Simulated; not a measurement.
Planning a run of the program on Ga2Se3 (alpha (ferroelectric) quintuple layer). The input:

```yaml
crystal:
  lattice:
    - [3.8423570834, 0.0, 0.0]
    - [-1.9211785417, 3.3275788446, 0.0]
    - [0.0, 0.0, 35.9]
  atoms:
    - { symbol: Se, position: [0.0, 0.0, 0.5884270315] }
    - { symbol: Ga, position: [0.3333333333, 0.6666666667, 0.556571838] }
    - { symbol: Se, position: [0.3333333333, 0.6666666667, 0.4908311595] }
    - { symbol: Ga, position: [0.6666666667, 0.3333333333, 0.4462090722] }
    - { symbol: Se, position: [0.0, 0.0, 0.4115729685] }
  periodic: [true, true, false]
kpoints:
  mp_grid: { grid: [6, 6, 1] }
hamiltonian:
  xc: pbe
  pseudopotentials: { kind: paw, paw: { folder: soft_1 } }
scf:
  occupations: { method: fixed }
  convergence: { dr2_threshold: 1.0e-10 }
gw:
  n_empty_bands: 546
  ecut_chi: 65.0
  qp_bands: [v2, c2]
  qp_kpoints: band_edges
  screening: { model: contour_deformation }
```

```sh
dft run input.yaml --threads 4 --pin off --max-ram 17510MiB --backend cpu --events-out ev --progress --plain --runs-dir out
```

**Question.** How long will it take on 4 threads of Arm Neoverse V1, shared host, and how much memory?

It took 11 min; on shared hardware allow 5.6 min to 23 min. Peak host memory was 6.9 GiB. The sizes that set the cost: 8927 plane waves a state, 7 irreducible k points, 583 bands summed, 581 plane waves in the screening and 15 SCF cycles.

The screening grows as filled bands × empty bands × pairs of k points, times the square of the screening basis for the matrix.

[Paths, hosts, dates, memory and timing lines, banners, echoed tables and standing remarks are left out of the program output.]

[Logs are printed without paths, hosts, clocks, repeated set-up lines and the standing remarks that a program may print on its own settings, such as how far it seeks lower states.]

[Runs of the session that timed out or met a known fault of the program may be left out.]

[Cells called generated may have been cut or substituted from an entry of the Crystallography Open Database or the Materials Project.]

[Hosts, paths, dates, database ids (printed as entryN), source tags and the programs' standing remarks are cut or masked in the printed files.]
